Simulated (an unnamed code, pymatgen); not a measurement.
# From a powder pattern to the unit cell

The list is the powder pattern of one crystalline phase, taken with neutrons of λ = 1.1545 Å (absorption by B left out). It contains Yb and B. Its calculated density is 9.59 g/cm³.

Calculated pattern (pymatgen): kinematic powder neutron diffraction, constant wavelength, bound coherent scattering lengths of natural elements, Lorentz factor 1/(sin² θ cos θ), nuclear scattering alone, isotropic B of 0.29 Å² (Yb) and 0.54 Å² (B). Listed are lines of intensity 1 or more between 0° and 135°.

```tsv
2θ (°)	I
20.991	16.4
29.857	100.0
36.783	7.5
42.732	25.0
48.074	13.8
53.000	67.0
62.025	25.3
66.252	10.2
70.345	40.9
74.337	6.9
78.251	11.6
82.111	6.1
85.935	60.8
93.545	6.8
97.366	10.4
101.219	38.0
105.125	5.0
109.105	24.1
113.183	9.9
117.389	23.6
126.353	24.0
131.233	6.7
```

**Task.** Index the lines, give the cell and say what the absences tell of the space group.

Take 1/d² = (2 sin θ/λ)² for each line. The values are whole multiples N of one number, 0.099582 Å⁻², so the metric is cubic with N = h² + k² + l².

| 2θ (°) | 1/d² (Å⁻²) | N | hkl | a = d√N (Å) |
| --- | --- | --- | --- | --- |
| 20.991 | 0.09958 | 1 | 100 | 3.1689 |
| 29.857 | 0.19916 | 2 | 110 | 3.1689 |
| 36.783 | 0.29874 | 3 | 111 | 3.1689 |
| 42.732 | 0.39833 | 4 | 200 | 3.1689 |
| 48.074 | 0.49792 | 5 | 210 | 3.1689 |
| 53.000 | 0.59748 | 6 | 211 | 3.1689 |
| 62.025 | 0.79665 | 8 | 220 | 3.1689 |
| 66.252 | 0.89624 | 9 | 221, 300 | 3.1689 |
| 70.345 | 0.99581 | 10 | 310 | 3.1689 |
| 74.337 | 1.09541 | 11 | 311 | 3.1689 |
| 78.251 | 1.19498 | 12 | 222 | 3.1689 |
| 82.111 | 1.29457 | 13 | 320 | 3.1689 |
| 85.935 | 1.39415 | 14 | 321 | 3.1689 |
| 93.545 | 1.59330 | 16 | 400 | 3.1689 |
| 97.366 | 1.69290 | 17 | 322, 410 | 3.1689 |
| 101.219 | 1.79246 | 18 | 411, 330 | 3.1689 |
| 105.125 | 1.89205 | 19 | 331 | 3.1689 |
| 109.105 | 1.99164 | 20 | 420 | 3.1689 |
| 113.183 | 2.09123 | 21 | 421 | 3.1689 |
| 117.389 | 2.19080 | 22 | 332 | 3.1689 |
| 126.353 | 2.38997 | 24 | 422 | 3.1689 |
| 131.233 | 2.48955 | 25 | 430, 500 | 3.1689 |

Cell: a = 3.1689 Å; volume 31.8 Å³.

In the true structure no condition holds for general hkl: the lattice is primitive. The space group sets no further condition on zones or rows. Absences alone leave P23, Pm-3, P432, P-43m and Pm-3m; intensities must choose among them.

The cell's mass is ρV/1.6605 = 184 u, which 1 × YbB (183.85 u each) matches.

Structure used (YbB, Pm-3m (no. 221)):

```csv
site,atom,x,y,z
1b,Yb,1/2,1/2,1/2
1a,B,0,0,0
```

The structure is made up (other elements in a known structure type) and was relaxed with DFT (PBE) in that symmetry; it need not be stable.

Measured cost of the runs behind these results (YbB), all on 4 threads of Arm Neoverse N1, shared host:

| program | run | level | atoms | k-mesh | cutoff | wall time |
| --- | --- | --- | --- | --- | --- | --- |
| pymatgen | neutron powder pattern | – | – | – | – | 2 s |
| unnamed code | cell relaxation | PBE, spin-polarised | 2 | 8×8×8 | 420 eV | 11 s |

[Logs are printed without paths, hosts, clocks, repeated set-up lines and the standing remarks that a program may print on its own settings, such as how far it seeks lower states.]

[A formula made up here can match a known compound.]
